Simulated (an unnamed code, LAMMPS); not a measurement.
# Aqueous Cs+ and SO4 2-, 1.9 mol of salt per kg of water at 330 K (94 atoms): cheaper and dearer calculations compared, part 3 of 4

One fixed geometry of aqueous Cs+ and SO4 2-, 1.9 mol of salt per kg of water at 330 K (94 atoms) is solved on a ladder of settings. A setting counts as converged where the r.m.s. difference of forces stays under 1 % of the r.m.s. force.

unnamed code; Kohn-Sham DFT, PBE+D4, PAW (set soft_2), plane waves.

The cell: 33 O, 1 S, 58 H and 2 Cs. The network of contacts between molecules at the start is that of the classical potential that made the cell. The concentration wasn't checked against solubility and may exceed it. The density was typed from a rule of thumb and may lie off the real one at this temperature. Only the Γ point is sampled in the main run, in a cell whose shortest periodic width is 10 Å.

So far. Step 7 (Cutoff 200 eV): Forces differ from the reference by 583 meV/Å r.m.s., 90 % of their size, far over a tolerance of 1 %; the energy by +2358 meV/atom, the pressure by -2.9 GPa and the gap by -0.42 eV. The setting is coarser than the default on purpose. Step 8 (Functional PBE0+D4): Forces differ from the reference by 367 meV/Å r.m.s., 57 % of their size; the pressure by -2.5 GPa and the gap by +2.6 eV.

## Step 9: K-mesh 2×2×2

Large cells are often run on few k-points; this run checks whether the reference had enough.

This step: Kohn-Sham DFT, PBE+D4, PAW (set soft_2), plane waves (unnamed code).

File input.yaml:

```yaml
crystal:
  lattice:
    - [9.89209, 0.0, 0.0]
    - [0.0, 9.89209, 0.0]
    - [0.0, 0.0, 9.89209]
  atoms:
    [... the 94 atom lines of step 3 ...]
kpoints:
  mp_grid: { grid: [2, 2, 2] }
hamiltonian:
  xc: pbe
  dispersion: d4
scf:
  occupations: { method: gaussian, width: 0.025 }
output:
  forces: true
  stress: true
  populations: intrinsic
  dos:
    method: { smearing: { sigma: 0.1 } }
    de: 0.1
    projected: { site_lists: { Cs: [Cs], H: [H], O: [O], S: [S] } }
  eigenvalues: true
```

The run is started by

```sh
> dft run input.yaml --threads 4 --pin off --max-ram 8192MiB --backend cpu --events-out ev --progress --plain --runs-dir out
```

Numbers of over 12 decimals in the logs are rounded to 6 here.

The program printed:

```text
[...]
Crystal: 94 atoms, lattice volume = 967.975 Å³
Basis set: ecut = 420 eV, 18949 PW (Γ), exchange–correlation on 144×144×144 points (8 copies of the dense FFT grid, shifted against one another)
Bands: 234, of which v1, the nominal top of the filled ones, is band 140 counted from 1 (139 counted from 0)
Symmetry: 1 space group operations
[...]
k-points: 8
[...]
SCF iter   1: F=—  HF=-31905.857258 eV  |F-HF|=—  |Δ(HF+E_count)|=         —  Δρ=3.11e-3  dr2=8.75e-2  ethr=1.77e-3  ⟨swp⟩=6.0  Hψ=8839  notcnv=0  defer=394
[...]
SCF iter   8: F=—  HF=-31905.789201 eV  |F-HF|=—  |Δ(HF+E_count)|=   3.91e-7  Δρ=4.64e-6  dr2=1.90e-7  ethr=3.78e-10  ⟨swp⟩=2.5  Hψ=2301  notcnv=0  defer=707
SCF iter   9: F=-31905.789201 eV  HF=-31905.789201 eV  |F-HF|=5.12e-9  |Δ(HF+E_count)|=   1.27e-8  Δρ=1.55e-6  dr2=1.99e-8  ethr=3.57e-11  ⟨swp⟩=16.4  Hψ=12603  notcnv=0
[...]
SCF 1 converged in 9 iterations: F = -31905.789201 eV  dr2 = 1.99e-8
[...]
SCF converged after 9 iterations
Free energy (F): -31905.789201 eV
[...]
Internal energy: -31905.789201 eV  (E = F + TS)
E sigma→0 (E₀):  -31905.789201 eV
Fermi energy:    1.018668 eV
[...]
Σ components = -31905.789201   (vs F -31905.789201, Δ=0.00e0)
--- Forces (eV/Å), atoms counted from 1 ---
  atom   1  O      1.12103806    -2.12642480    -1.87514757
  atom   2  S     -2.87058310     0.25795437     1.44305325
  atom   3  O     -2.01143799    -0.14324787    -0.00656638
  atom   4  O      0.83189362    -1.65190727    -0.29833456
[...]
atom  94  Cs     0.21618376    -0.16076610     0.02724778
  max |Σ_I F_I| component: 2.92e-5 eV/Å
--- Stress (GPa, compression-positive) ---
       -0.556404       0.256135       0.283843
        0.256135       0.174957       0.275295
        0.283843       0.275295       0.284968
  P = ⅓ Tr σ = -0.0322 GPa (-0.322 kbar)
--- Band table (eV; the first three rows and the last of 8) ---
[...]
--- intrinsic populations: 94 sites ---
  site symbol       q [e]
     0      O      6.8648
     1      S      3.4938
     2      O      6.9063
[...]
93     Cs      8.1176
  spilling = 0.000000 (of n_electrons = 280.000000)
```

The job ended after 74 s (4 threads of Arm Neoverse V1, shared host; peak memory 4.8 GiB).

Forces differ from the reference by 4.0 meV/Å r.m.s., 0.62 % of their size, within a tolerance of 1 %; the energy by -0.64 meV/atom and the pressure by -0.021 GPa.

## Step 10: Support functions low

The cell is solved in localised support functions.

This step: Kohn-Sham DFT, PBE+D4, PAW (set soft_2), localised support functions (low) (unnamed code).

input.yaml, the sections that differ from step 9:

```yaml
kpoints:
  mp_grid: { grid: [1, 1, 1] }
scf:
  occupations: { method: gaussian, width: 0.025 }
  eigensolver: { kind: { support_functions: { accuracy: low } } }
  max_iter: 150
output:
  forces: true
  stress: true
  populations: true
  dos:
    method: { smearing: { sigma: 0.1 } }
    de: 0.1
    projected: { site_lists: { Cs: [Cs], H: [H], O: [O], S: [S] } }
  eigenvalues: true
# crystal, hamiltonian: as in step 9
```

The program printed:

```text
Warning: scf.eigensolver.kind.support_functions: disabling space-group detection — the functions' gradient is summed over unrotated k-points, so no spatial operation reduces the k-mesh or symmetrises the density; time reversal is kept, so that k and −k are solved as one point where they differ and the mesh holds both, and exact exchange and, on two spinor components, a DFT+U term hold to it where the run has them: [...]
settings of this run that can trade accuracy for cost: scf.eigensolver.kind.support_functions; scf.eigensolver.kind.support_functions.accuracy: low [...]
[...]
Crystal: 94 atoms, lattice volume = 967.975 Å³
Basis set: ecut = 420 eV, 18949 PW (Γ), exchange–correlation on 144×144×144 points (8 copies of the dense FFT grid, shifted against one another)
Bands: 168, of which v1, the nominal top of the filled ones, is band 140 counted from 1 (139 counted from 0)
Symmetry: 1 space group operations
k-points: 1
[...]
SCF iter   1: F=—  HF=-31903.161082 eV  |F-HF|=—  |Δ(HF+E_count)|=         —  Δρ=9.58e-2  dr2=8.31e1  ethr=1.00e-1
[...]
SCF iter  11: F=—  HF=-31906.253643 eV  |F-HF|=—  |Δ(HF+E_count)|=   1.88e-3  Δρ=4.24e-5  dr2=3.96e-5  ethr=9.25e-8  κ⁻¹=4.4e-5(r=7)
SCF iter  12: F=-31906.255058 eV  HF=-31906.255057 eV  |F-HF|=6.12e-8  |Δ(HF+E_count)|=   1.41e-3  Δρ=2.36e-5  dr2=1.05e-5  ethr=1.41e-8
[...]
SCF 1 converged in 12 iterations: F = -31906.268778 eV  dr2 = 1.05e-5
[...]
output.dos: on the support functions the solved levels are converged up to 5.655 eV from the Fermi level, so that the curves end at 5.021 eV, below the run's highest bands: a larger scf.n_extra_bands or scf.max_iter (beside forces or a stress its default or more) can extend them
SCF converged after 12 iterations
[...]
Free energy (F): -31906.268778 eV
[...]
Internal energy: -31906.268778 eV  (E = F + TS)
E sigma→0 (E₀):  -31906.268778 eV
Fermi energy:    1.020289 eV
[...]
Σ components = -31906.268778   (vs F -31906.268778, Δ=0.00e0)
--- Forces (eV/Å), atoms counted from 1 ---
  atom   1  O      1.13219085    -2.11871074    -1.87183341
  atom   2  S     -2.86809340     0.25565753     1.45208316
  atom   3  O     -2.01287431    -0.14149753    -0.00576400
  atom   4  O      0.81917289    -1.64790321    -0.31362826
[...]
atom  94  Cs     0.21375633    -0.15743547     0.02658347
  max |Σ_I F_I| component: 2.21e-3 eV/Å
--- Stress (GPa, compression-positive) ---
       -0.612458       0.262978       0.283357
        0.262988       0.113788       0.289170
        0.283353       0.289162       0.248306
  P = ⅓ Tr σ = -0.0835 GPa (-0.835 kbar)
--- Band table (eV) ---
[...]
--- Löwdin populations: 94 sites ---
  site symbol       q [e]
     0      O      6.7332
     1      S      3.4501
     2      O      6.7739
[...]
93     Cs      8.1129
  spilling = 0.011466 (of n_electrons = 280.000000)
[...]
```

Run time: 79 s. Hardware: 4 threads; peak memory 1.8 GiB; 5.1 min of CPU time.

The program notes that the band table was not solved further than the SCF left it and it switched symmetry off.

Keys that differ from the reference: support_functions.accuracy = "low" and scf.max_iter = 150.

Forces differ from the reference by 12 meV/Å r.m.s., 1.8 % of their size, over a tolerance of 1 %; the energy by -5.7 meV/atom and the pressure by -0.072 GPa.

## Step 11: Dispersion D3(BJ)+ATM

One dispersion term is swapped for another; the reference holds D4. Such a term doesn't depend on the density, so the levels stay.

This step: Kohn-Sham DFT, PBE+D3(BJ) with three-body term, PAW (set soft_2), plane waves (unnamed code).

input.yaml, the sections that differ from step 10:

```yaml
hamiltonian:
  xc: pbe
  dispersion: d3bjatm
scf:
  occupations: { method: gaussian, width: 0.025 }
output:
  forces: true
  stress: true
  populations: intrinsic
  dos:
    method: { smearing: { sigma: 0.15 } }
    de: 0.1
    projected: { site_lists: { Cs: [Cs], H: [H], O: [O], S: [S] } }
  eigenvalues: true
# crystal, kpoints: as in step 10
```

The program printed:

```text
[...]
Crystal: 94 atoms, lattice volume = 967.975 Å³
Basis set: ecut = 420 eV, 18949 PW (Γ), exchange–correlation on 144×144×144 points (8 copies of the dense FFT grid, shifted against one another)
Bands: 234, of which v1, the nominal top of the filled ones, is band 140 counted from 1 (139 counted from 0)
Symmetry: 1 space group operations
[...]
k-points: 1
[...]
SCF iter   1: F=—  HF=-31906.115991 eV  |F-HF|=—  |Δ(HF+E_count)|=         —  Δρ=3.13e-3  dr2=8.90e-2  ethr=1.77e-3  ⟨swp⟩=6.0  Hψ=1104  notcnv=0  defer=51
[...]
SCF iter   8: F=—  HF=-31906.048258 eV  |F-HF|=—  |Δ(HF+E_count)|=   3.47e-7  Δρ=4.41e-6  dr2=1.71e-7  ethr=3.79e-10  ⟨swp⟩=3.0  Hψ=288  notcnv=0  defer=87
SCF iter   9: F=-31906.048258 eV  HF=-31906.048258 eV  |F-HF|=4.02e-9  |Δ(HF+E_count)|=   1.29e-8  Δρ=1.51e-6  dr2=1.89e-8  ethr=3.57e-11  ⟨swp⟩=15.0  Hψ=1657  notcnv=0
SCF 1 converged in 9 iterations: F = -31906.048258 eV  dr2 = 1.89e-8
[...]
SCF converged after 9 iterations
Free energy (F): -31906.048258 eV
[...]
Internal energy: -31906.048258 eV  (E = F + TS)
E sigma→0 (E₀):  -31906.048258 eV
Fermi energy:    1.020510 eV
[...]
Σ components = -31906.048258   (vs F -31906.048258, Δ=0.00e0)
--- Forces (eV/Å), atoms counted from 1 ---
  atom   1  O      1.13278964    -2.12692055    -1.86763595
  atom   2  S     -2.86531974     0.25017012     1.45277674
  atom   3  O     -2.01109078    -0.14563655    -0.00536794
  atom   4  O      0.81877498    -1.64504017    -0.31259741
[...]
atom  94  Cs     0.21498171    -0.16392588     0.03274406
  max |Σ_I F_I| component: 2.26e-5 eV/Å
--- Stress (GPa, compression-positive) ---
       -0.537239       0.258099       0.289460
        0.258099       0.191025       0.276883
        0.289460       0.276882       0.325788
  P = ⅓ Tr σ = -0.0068 GPa (-0.068 kbar)
--- Band table (eV) ---
[...]
--- intrinsic populations: 94 sites ---
  site symbol       q [e]
     0      O      6.8650
     1      S      3.4938
     2      O      6.9063
[...]
93     Cs      8.1093
  spilling = 0.000000 (of n_electrons = 280.000000)
```

The job ended after 11 s (4 threads; peak memory 1.1 GiB; 44 s of CPU time).

Forces differ from the reference by 5.6 meV/Å r.m.s., 0.87 % of their size.

## Step 12: A repeat

The input is that of the reference in all keys that bear on the result, so the run is a repeat.

This step: Kohn-Sham DFT, PBE+D4, PAW (set soft_2), plane waves (unnamed code).

input.yaml, as its differences from that of step 11:

```diff
@@ -11,3 +11,3 @@
   xc: pbe
-  dispersion: d3bjatm
+  dispersion: d4
 scf:
@@ -17,3 +17,3 @@
   stress: true
-  populations: intrinsic
+  populations: true
   dos:
```

The program printed:

```text
[...]
Crystal: 94 atoms, lattice volume = 967.975 Å³
Basis set: ecut = 420 eV, 18949 PW (Γ), exchange–correlation on 144×144×144 points (8 copies of the dense FFT grid, shifted against one another)
Bands: 234, of which v1, the nominal top of the filled ones, is band 140 counted from 1 (139 counted from 0)
Symmetry: 1 space group operations
[...]
k-points: 1
[...]
SCF iter   1: F=—  HF=-31905.796685 eV  |F-HF|=—  |Δ(HF+E_count)|=         —  Δρ=3.13e-3  dr2=8.90e-2  ethr=1.77e-3  ⟨swp⟩=6.0  Hψ=1104  notcnv=0  defer=51
[...]
SCF iter   9: F=-31905.728953 eV  HF=-31905.728953 eV  |F-HF|=4.01e-9  |Δ(HF+E_count)|=   1.29e-8  Δρ=1.51e-6  dr2=1.89e-8  ethr=3.57e-11  ⟨swp⟩=15.0  Hψ=1657  notcnv=0
[...]
SCF 1 converged in 9 iterations: F = -31905.728953 eV  dr2 = 1.89e-8
[...]
SCF converged after 9 iterations
Free energy (F): -31905.728953 eV
[...]
Internal energy: -31905.728953 eV  (E = F + TS)
E sigma→0 (E₀):  -31905.728953 eV
Fermi energy:    1.020510 eV
[...]
--- Forces (eV/Å), atoms counted from 1 ---
  atom   1  O      1.13138828    -2.11966484    -1.87102980
  atom   2  S     -2.86670355     0.25213734     1.45224286
  atom   3  O     -2.00984648    -0.14318613    -0.00606195
  atom   4  O      0.82065591    -1.64412008    -0.31519239
  atom   5  O      2.05449126     2.15671188     1.57386535
  atom   6  O     -0.11067727    -0.29824053    -0.71153959
  atom   7  H      0.23311279    -0.27515755    -0.07418001
  atom   8  H     -0.12815404    -0.20346799     0.24448551
  atom   9  O      0.24149789     0.35059464    -0.28424069
  atom  10  H     -0.31320544     0.03029076    -0.43703116
  atom  11  H      0.08715691    -0.39815188     0.14620161
  atom  12  O      0.33640053     0.31074543     0.54187526
  atom  13  H     -0.10220151    -0.42768270    -0.70153989
  atom  14  H      0.19047923     0.45231404     0.01308404
[...]
atom  93  Cs     0.61689553    -0.99893006     0.26533272
  atom  94  Cs     0.21377027    -0.15804263     0.02659092
  max |Σ_I F_I| component: 2.26e-5 eV/Å
--- Stress (GPa, compression-positive) ---
       -0.542058       0.259054       0.285452
        0.259053       0.184393       0.280757
        0.285452       0.280757       0.322687
  P = ⅓ Tr σ = -0.0117 GPa (-0.117 kbar)
--- Band table (eV) ---
[...]
--- Löwdin populations: 94 sites ---
  site symbol       q [e]
     0      O      6.7336
     1      S      3.4497
     2      O      6.7744
[...]
93     Cs      8.1130
  spilling = 0.011444 (of n_electrons = 280.000000)
```

Elapsed: 12 s, on 4 threads; peak memory 1.1 GiB.

Forces differ from the reference by 0 meV/Å r.m.s., 0 % of their size.

## Step 13: The ladder side by side

Each row is set against the plane-wave reference (Kohn-Sham DFT, PBE+D4, PAW (set soft_2), plane waves; r.m.s. force component 0.646 eV/Å). Energies are set beside the reference only for runs with its functional, potentials and electron count. The program adds a Pulay correction for the finite basis to its stress, so pressure follows the cutoff otherwise than in a code without one. Times are for 4 threads of Arm Neoverse V1, shared host. The reference's time includes Bader charges and grids, which some other runs skip.

| run | Δ force, r.m.s. (meV/Å) | share of r.m.s. force (%) | Δ energy (meV/atom) | Δ pressure (GPa) | Δ gap (eV) | cycles | time | host memory (GiB) |
| --- | --- | --- | --- | --- | --- | --- | --- | --- |
| reference | - | - | - | - | - | 9 | 5.5 min | 1.1 |
| accuracy high | 0.008 | 0.0012 | 0 | 0 | 0 | 11 | 14 s | 1.1 |
| functional HSE06+D4 ‡ | 365 | 56.6 | - | -2.41 | 1.83 | 15 | 1.8 min | 2.2 |
| own harder PAW set (930 eV) | 11.3 | 1.75 | - | -0.0587 | 0.0052 | 12 | 46 s | 3.3 |
| cutoff 200 eV | 583 | 90.2 | 2358 | -2.89 | -0.415 | 9 | 6.4 s | 0.54 |
| functional PBE0+D4 ‡ | 367 | 56.8 | - | -2.47 | 2.61 | 15 | 1.8 min | 2.2 |
| k-mesh 2×2×2 | 4.01 | 0.621 | -0.641 | -0.0205 | 0.0014 | 9 | 74 s | 4.8 |
| support functions low | 11.8 | 1.82 | -5.74 | -0.0718 | -4.0e-4 | 12 | 79 s | 1.8 |
| dispersion D3(BJ)+ATM | 5.65 | 0.874 | - | 0.0049 | 0 | 9 | 11 s | 1.1 |
| repeat of the reference | 0 | 0 | 0 | 0 | 0 | 9 | 12 s | 1.1 |

‡ The program warns that the dispersion model switches parameters near this geometry, so part of these differences may be an artefact.

## Step 14: The reference in detail

The comparisons rest on this run, so its electronic structure is set out here.

Length of the force by element:

| element | coordination | atoms | mean length of the force (eV/Å) | spread | least | most |
| --- | --- | --- | --- | --- | --- | --- |
| Cs | all | 2 | 0.735 | 0.468 | 0.267 | 1.20 |
| H | all | 58 | 0.977 | 0.323 | 0.321 | 1.55 |
| O | all | 33 | 0.946 | 0.673 | 0.222 | 3.37 |
| S | all | 1 | 3.22 | 0 | 3.22 | 3.22 |

Löwdin charges by element (they lack the spilled electrons, 0.034 e an atom on average):

| element | coordination | atoms | mean charge (e) | spread | least | most |
| --- | --- | --- | --- | --- | --- | --- |
| Cs | all | 2 | 0.899 | 0.0119 | 0.887 | 0.911 |
| H | all | 58 | 0.384 | 0.0107 | 0.359 | 0.409 |
| O | all | 33 | -0.709 | 0.0279 | -0.774 | -0.666 |
| S | all | 1 | 2.55 | 0 | 2.55 | 2.55 |

Bader charges by element:

| element | coordination | atoms | mean Bader charge (e) | spread | least | most |
| --- | --- | --- | --- | --- | --- | --- |
| Cs | all | 2 | 0.901 | 0.0028 | 0.898 | 0.903 |
| H | all | 58 | 0.599 | 0.0183 | 0.560 | 0.631 |
| O | all | 33 | -1.23 | 0.0697 | -1.43 | -1.17 |
| S | all | 1 | 4.08 | 0 | 4.08 | 4.08 |

States in the cell by windows of 1 eV, zero at the Fermi level; the larger projections on atomic orbitals stand beside the total:

| from (eV) | to (eV) | total | O p | H s | O s | Cs p |
| --- | --- | --- | --- | --- | --- | --- |
| -10 | -9 | 26.5 | 17.8 | 7.5 | 0.3 | 0.3 |
| -9 | -8 | 32.3 | 20.4 | 7.6 | 0.6 | 2.9 |
| -8 | -7 | 11.6 | 2.9 | 0.6 | 0.3 | 7.6 |
| -7 | -6 | 14.9 | 11.7 | 1.3 | 1.3 | 0.2 |
| -6 | -5 | 24.3 | 19.9 | 1.7 | 2.0 | 0.2 |
| -5 | -4 | 25.0 | 21.9 | 0.9 | 1.6 | 0.1 |
| -4 | -3 | 41.8 | 40.5 | 0.2 | 0.3 | 0.2 |
| -3 | -2 | 25.8 | 25.2 | 0.1 | 0.0 | 0.2 |
| -2 | -1 | 0.2 | 0.2 | 0.0 | 0.0 | 0.0 |
| -1 | 1 | 0.0 | 0.0 | 0.0 | 0.0 | 0.0 |
| 1 | 2 | 0.3 | 0.0 | 0.2 | 0.1 | 0.0 |
| 2 | 3 | 1.7 | 0.0 | 0.7 | 0.4 | 0.0 |
| 3 | 4 | 5.3 | 0.5 | 2.9 | 0.8 | 0.0 |
| 4 | 5 | 13.6 | 1.2 | 6.0 | 1.6 | 0.0 |

Between -26 and -10 eV lie 76 more states.

The levels nearest the highest filled one (over half full), pooled over k-points and spins:

| level less the highest filled one (eV) | occupation |
| --- | --- |
| -0.447 | 2 |
| -0.359 | 2 |
| -0.337 | 2 |
| -0.277 | 2 |
| -0.208 | 2 |
| 0 | 2 |
| 4.24 | 0 |
| 5.78 | 0 |
| 5.96 | 0 |
| 6.12 | 0 |
| 6.29 | 0 |
| 6.37 | 0 |

Valence density in the ab plane at fractional z = 0.353, with atoms of S and O and H within 0.2 Å of it. It is the smooth field of the valence electrons, not physical close to the nuclei.

Values in e/Å³, 13 rows by 16 columns, each cell a mean:
```
0.0 0.0 0.0 0.0 0.0 0.0 0.0 0.0 0.0 0.0 0.0 0.2 1.3 3.0 0.8 0.1
0.1 0.0 0.0 0.0 0.0 0.0 0.0 0.0 0.1 0.2 0.2 0.2 0.5 0.4 0.2 0.2
1.0 0.1 0.0 0.0 0.0 0.0 0.0 0.1 0.5 2.4 2.3 0.3 0.1 0.0 0.3 1.6
3.3 0.4 0.1 0.1 0.2 0.1 0.0 0.0 0.3 2.2 1.7 0.2 0.0 0.0 0.4 3.0
0.7 0.1 0.1 0.2 0.4 0.3 0.1 0.0 0.2 0.7 0.3 0.0 0.0 0.0 0.3 1.2
0.0 0.0 0.0 0.1 0.2 0.3 0.1 0.2 1.3 2.0 0.4 0.1 0.0 0.1 0.1 0.1
0.0 0.0 0.0 0.0 0.3 2.0 1.5 0.7 2.0 2.4 0.4 0.1 0.1 0.1 0.0 0.0
0.0 0.0 0.0 0.1 0.7 4.7 3.7 1.2 0.8 0.7 0.1 0.0 0.0 0.0 0.0 0.0
0.0 0.1 0.2 0.3 0.2 0.6 0.6 0.7 1.0 0.4 0.1 0.0 0.0 0.0 0.0 0.0
0.1 0.2 0.4 0.3 0.1 0.1 0.1 0.2 0.3 0.2 0.0 0.1 0.1 0.1 0.0 0.0
0.1 0.2 0.2 0.2 0.6 1.2 1.3 0.5 0.1 0.0 0.0 0.1 0.1 0.1 0.0 0.0
0.0 0.1 0.0 0.1 0.8 4.4 4.2 0.5 0.0 0.0 0.0 0.0 0.1 0.1 0.0 0.0
0.0 0.0 0.0 0.0 0.1 0.9 0.9 0.1 0.0 0.0 0.0 0.1 0.6 1.3 0.4 0.0
```
Columns run along a (9.9 Å), rows up along b (9.9 Å). Atoms in or near the plane, at fractional coordinates: S at (0.50, 0.41), O at (0.36, 0.43), O at (0.36, 0.11), H at (0.28, 0.15), H at (0.94, 0.65), H at (0.96, 0.81), H at (0.59, 0.68).

Electrostatic potential energy in the ab plane at fractional z = 0.353, with atoms of S and O and H within 0.2 Å of it. With pseudopotentials it is smooth inside the atoms' cores, unlike the true potential.

Values in eV, 13 rows by 16 columns, each cell a mean:
```
  5   5   5   5   4   4   5   5   5   5   5   3 -10 -28  -2   6
  3   5   6   6   5   5   5   4   3   4   5   1 -12   0   2  -5
 -8   5   6   6   6   6   5   3  -1 -22 -17   4   3   4  -1 -31
-29   4   5   5   6   6   5   4   1 -28 -17   4   5   4   1 -31
 -3   4   2   2   3   3   4   4   1 -17  -3   4   5   4  -5 -24
  4   5   4   4   2  -2   2   3  -9 -18   1   4   5   5   4   2
  5   5   5   5   2 -15 -12 -13 -29 -25   1   3   4   6   6   6
  6   5   5   4  -3 -34 -34 -36 -36 -20   1   3   4   5   6   6
  6   5   3  -6   0  -1  -4 -20 -25  -7   2   3   3   4   5   5
  5   4   1  -1   1   3   2   0   1   3   3   2   1   1   3   4
  1  -3   2   0 -16 -11 -15 -11   3   4   3   2   0   1   3   4
  3   2   4   2 -11 -36 -34  -1   4   5   4   4   3   3   4   4
  5   5   5   4   4  -4  -3   5   5   5   5   5   1  -8   3   6
```
Columns run along a (9.9 Å; values clipped at the 3rd and 97th percentile), rows up along b (9.9 Å). Atoms in or near the plane, at fractional coordinates: S at (0.50, 0.41), O at (0.36, 0.43), O at (0.36, 0.11), H at (0.28, 0.15), H at (0.94, 0.65), H at (0.96, 0.81), H at (0.59, 0.68).

Mean Löwdin charges: Cs +0.90, H +0.38, O -0.71, S +2.55 e (they miss 1.1 % of the electrons, so they add up to more than the cell's charge). Mean Bader charges: Cs +0.90, H +0.60, O -1.23, S +4.08 e. The largest share in the top eV of filled states is O p (99 % of the projected weight), and in the lowest eV of empty states H s (48 % of the projected weight).

(Part 3 of 4 ends here.)

[Logs are printed without paths, hosts, clocks, repeated set-up lines and the standing remarks that a program may print on its own settings, such as how far it seeks lower states.]

[Hosts, paths, dates, database ids (printed as entryN), source tags and the programs' standing remarks are cut or masked in the printed files.]
